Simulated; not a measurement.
# Mg3PbO (model cell, started as antiperovskite): phonon inputs changed, part 2 of 2

Which inputs matter for the phonons of Mg3PbO (model cell, started as antiperovskite), and which break the run?

DFT LDA, scalar-relativistic, plane waves, PAW; PAW set soft_1.

So far, highest frequency on the path or at a solved wavevector (cm⁻¹): step 3 (phonons on a q mesh) 397.

The structure was built from a prototype and need not be the compound's stable phase.

**4. Test: Fermi-Dirac smearing 1 eV**

The change under test: Fermi-Dirac smearing 1 eV. Smearing changes how the states near the Fermi level or the gap screen a displacement. Against the base run the input also has a 2×2×2 q mesh and a cap on SCF iterations.

Contents of input.yaml:

```yaml
crystal:
  lattice:
    - [4.3259854434, 0.0, 0.0]
    - [0.0, 4.3259854434, 0.0]
    - [0.0, 0.0, 4.3259854434]
  atoms:
    - { symbol: Pb, position: [0.0, 0.0, 0.0] }
    - { symbol: O, position: [0.5, 0.5, 0.5] }
    - { symbol: Mg, position: [0.5, 0.5, 0.0] }
    - { symbol: Mg, position: [0.5, 0.0, 0.5] }
    - { symbol: Mg, position: [0.0, 0.5, 0.5] }
kpoints:
  mp_grid: { grid: [8, 8, 8] }
hamiltonian:
  xc: lda
  pseudopotentials: { kind: paw, paw: { folder: soft_1 }, xc_functional: pbe }
scf:
  occupations: { method: fermi_dirac, width: 1.0 }
  max_iter: 50
output:
  eigenvalues: true
phonons:
  method: dfpt
  qmesh: [2, 2, 2]
  temperatures: { t_max: 1000, t_step: 50 }
  qpath:
    path:
      - [[0.0, 0.0, 0.0], [0.0, 0.5, 0.0], [0.5, 0.5, 0.0], [0.0, 0.0, 0.0], [0.5, 0.5, 0.5], [0.0, 0.5, 0.0]]
      - [[0.5, 0.5, 0.5], [0.5, 0.5, 0.0]]
    npoints: 10
```

Run with:

```
> dft run input.yaml --threads 8 --pin off --max-ram 16384MiB --backend cpu --events-out ev --progress --plain --runs-dir out
```

Numbers of over 12 decimals in the logs are rounded to 6 here.

The program printed:

```text
band count auto-derived: 44 (N_el = 50.0; filled up to band 25; 30 by the electrons, moments and atoms)
[...]
Crystal: 5 atoms, lattice volume = 80.957 Å³
Basis set: ecut = 420 eV, 1575 PW (Γ), exchange–correlation on 60×60×60 points (8 copies of the dense FFT grid, shifted against one another)
Bands: 44, of which v1, the nominal top of the filled ones, is band 25 counted from 1 (24 counted from 0)
Symmetry: 48 space group operations
k-points: 35 of 512
[...]
SCF iter   1: F=—  HF=-17869.779597 eV  |F-HF|=—  |Δ(HF+E_count)|=         —  Δρ=8.17e-2  dr2=4.95e0  ethr=3.10e-3  ⟨swp⟩=10.0  Hψ=8461  notcnv=0
[...]
SCF iter  12: F=-17868.801365 eV  HF=-17868.801365 eV  |F-HF|=3.64e-12  |Δ(HF+E_count)|=  1.46e-11  Δρ=6.72e-8  dr2=3.90e-12  ethr=1.00e-12  ⟨swp⟩=7.3  Hψ=6893  notcnv=0
SCF 1 converged in 12 iterations: F = -17868.801365 eV  dr2 = 3.90e-12
[...]
SCF iter   8: F=-17868.801365 eV  HF=-17868.801365 eV  |F-HF|=0.00e0  |Δ(HF+E_count)|=   1.95e-9  Δρ=3.46e-9  dr2=3.69e-15  ethr=1.00e-12  ⟨swp⟩=4.7  Hψ=4900  notcnv=0
SCF 2 converged in 8 iterations: F = -17868.801365 eV  dr2 = 3.69e-15
[...]
SCF converged after 12 iterations
Free energy (F): -17868.801365 eV
[...]
Internal energy: -17864.405546 eV  (E = F + TS)
E sigma→0 (E₀):  -17866.603456 eV
Entropy (-TS):   -4.395819 eV (-879.164 meV/atom)
Fermi energy:    10.539936 eV
[...]
--- Band table (eV; the first three rows and the last of 35) ---
  k-point 0: bands = [... 21 lower, 4.5074, 9.9803, 9.9803, 9.9803, 11.2128, 11.2368, 11.2368, 16.6865, ... 15 higher]
  k-point 1: bands = [... 21 lower, 4.5364, 8.6883, 9.9560, 9.9560, 11.3461, 11.4210, 12.7380, 15.7846, ... 15 higher]
  k-point 2: bands = [... 21 lower, 4.6083, 7.1942, 9.8871, 9.8871, 11.6681, 11.9466, 14.8627, 15.0825, ... 15 higher]
  k-point 34: bands = [... 21 lower, 4.0900, 6.7767, 6.7767, 6.7767, 12.1887, 12.1887, 12.1887, 14.0351, ... 15 higher]
[...]
ASR residual: 6.940e-4 → 0.000e0 eV/Å²; symmetrization residual: 4.405e-6 eV/Å²
  ASR residual per site (eV/Å²): 5.53e-4 6.94e-4 8.17e-5 8.17e-5 8.17e-5
[...]
--- Phonons (arbitrary-q DFPT): 4 irreducible q on the 2×2×2 mesh ---
[...]
interpolated dispersion: 62 rows × 15 modes
[...]
```

Run time: 1.8 min. Hardware: 8 threads of Arm Neoverse V2, shared host; peak memory 1.3 GiB.

The run finished. A setting was moved off its sound value on purpose, so it serves as a test and not as the result.

The fault put into the input: a smearing of electronvolts.

**5. Test: symmetry off**

The change under test: symmetry off. The result should not change, only the cost. Against the base run the input also has no q mesh.

input.yaml, the sections that differ from step 4:

```yaml
crystal:
  lattice:
    - [4.3259854434, 0.0, 0.0]
    - [0.0, 4.3259854434, 0.0]
    - [0.0, 0.0, 4.3259854434]
  atoms:
    - { symbol: Pb, position: [0.0, 0.0, 0.0] }
    - { symbol: O, position: [0.5, 0.5, 0.5] }
    - { symbol: Mg, position: [0.5, 0.5, 0.0] }
    - { symbol: Mg, position: [0.5, 0.0, 0.5] }
    - { symbol: Mg, position: [0.0, 0.5, 0.5] }
  symmetry: { detect: false }
scf:
  occupations: { method: methfessel_paxton, width: 0.2 }
phonons:
  method: dfpt
# kpoints, hamiltonian, output: as in step 4
```

The program printed:

```text
[...]
Crystal: 5 atoms, lattice volume = 80.957 Å³
Basis set: ecut = 420 eV, 1575 PW (Γ), exchange–correlation on 60×60×60 points (8 copies of the dense FFT grid, shifted against one another)
Bands: 30, of which v1, the nominal top of the filled ones, is band 25 counted from 1 (24 counted from 0)
Symmetry: 1 space group operations
k-points: 260 of 512 (time reversal used)
[...]
SCF iter   1: F=—  HF=-17867.808920 eV  |F-HF|=—  |Δ(HF+E_count)|=         —  Δρ=7.92e-2  dr2=4.45e0  ethr=3.10e-3  ⟨swp⟩=6.6  Hψ=35067  notcnv=0
[...]
SCF iter  11: F=-17866.941083 eV  HF=-17866.941083 eV  |F-HF|=7.28e-12  |Δ(HF+E_count)|=    0.00e0  S|Δr|=    0.00e0  Δρ=4.03e-8  dr2=9.26e-13  ethr=1.00e-12  ⟨swp⟩=10.0  Hψ=40088  notcnv=0
SCF 1 converged in 11 iterations: F = -17866.941083 eV  dr2 = 9.26e-13
[...]
SCF converged after 11 iterations
[...]
Free energy (F): -17866.941083 eV
[...]
Internal energy: -17866.940373 eV  (E = F + TS)
E sigma→0 (E₀):  -17866.940906 eV
Entropy (-TS):   -0.000710 eV (-0.142 meV/atom)
Fermi energy:    10.590636 eV
Step filling:    the computed levels leave a gap of 0.0000 eV = 0.0 smearing widths at the electron count; against every level under it full and every level over it empty, smearing changes F+E_penalty+E_count by -1.064 meV and its σ→0 estimate by -0.886 meV
[...]
--- Band table (eV; the first three rows and the last of 260) ---
  k-point 0: bands = [... 21 lower, 4.4258, 10.0797, 10.0797, 10.0797, 11.2405, 11.2405, 11.2703, 16.6617, ... 1 higher]
  k-point 1: bands = [... 21 lower, 4.4537, 8.7625, 10.0566, 10.0566, 11.3503, 11.4519, 12.7874, 15.7684, ... 1 higher]
  k-point 2: bands = [... 21 lower, 4.5226, 7.2560, 9.9905, 9.9905, 11.6747, 11.9796, 14.9024, 15.0704, ... 1 higher]
  k-point 259: bands = [... 21 lower, 4.0023, 6.8587, 6.8587, 6.8587, 12.1680, 12.1680, 12.1680, 13.9715, ... 1 higher]
[...]
k mesh reduced under 1 symmetry operation, with k and −k counted as one. Each operation leaves every solved perturbation unchanged. A smaller set is not used because the run's symmetry group and k mesh have no further operation
  ASR residual: 4.599e-5 → 0.000e0 eV/Å²; symmetrization residual: 5.154e-6 eV/Å²
  ASR residual per site (eV/Å²): 7.07e-6 4.60e-5 5.61e-6 8.70e-6 6.02e-6
[...]
```

Elapsed: 1.9 min, on 8 threads; peak memory 1.9 GiB; 14 min of CPU time.

Numbers from this step:

- sum-rule residual before enforcement: 4.60e-5 eV/Å²

Patterns of degenerate modes are one choice out of their space. Modes at Γ, with each element's share of the kinetic energy:

```
mode  frequency (cm⁻¹)  symmetry  Pb %  O %  Mg %
   1               0.0  acoustic    70    5    25
   2               0.0  acoustic    70    5    25
   3               0.0  acoustic    70    5    25
   4             143.6       T1u    29    6    65
   5             143.6       T1u    29    6    65
   6             143.6       T1u    29    6    65
   7             189.6       T2u     0    0   100
   8             189.6       T2u     0    0   100
   9             189.6       T2u     0    0   100
  10             266.5       T1u     0   51    49
  11             266.5       T1u     0   51    49
  12             266.5       T1u     0   51    49
  13             306.9       T1u     1   38    62
  14             306.9       T1u     1   38    62
  15             306.9       T1u     1   38    62
```

With symmetry off the modes at Γ move by less than 0.1 cm⁻¹.

**6. Summary of results**

* highest optical mode at the zone centre (no LO-TO term), base: 307 cm⁻¹
* lowest optical zone-centre mode, base: 144 cm⁻¹
* highest optical mode at the zone centre (no LO-TO term), symmetry off: 307 cm⁻¹
* lowest optical zone-centre mode, symmetry off: 144 cm⁻¹

In words: Of the tests that ran, the largest move (19.7 cm⁻¹) comes with Fermi-Dirac smearing 1 eV. With Fermi-Dirac smearing 1 eV the modes at Γ move by up to 19.7 cm⁻¹, and the result is not to be trusted. With symmetry off the modes at Γ move by less than 0.1 cm⁻¹. With no gap, or one that is small against the smearing, the frequencies hang on the k mesh and the smearing, most of all near Kohn anomalies. Spin-orbit coupling is left out, which can matter for the heavy elements here. The PAW files were made for PBE and serve the other functionals too. A phonon run warned that its eigensolver left some bands unconverged in a pass. The starting cell was built on a prototype and not taken from a measurement, so the phase need not exist. These are harmonic frequencies at zero temperature: anharmonic shifts, linewidths and thermal expansion are left out.

[Logs are printed without paths, hosts, clocks, repeated set-up lines and the standing remarks that a program may print on its own settings, such as how far it seeks lower states.]

[Hosts, paths, dates, database ids (printed as entryN), source tags and the programs' standing remarks are cut or masked in the printed files.]
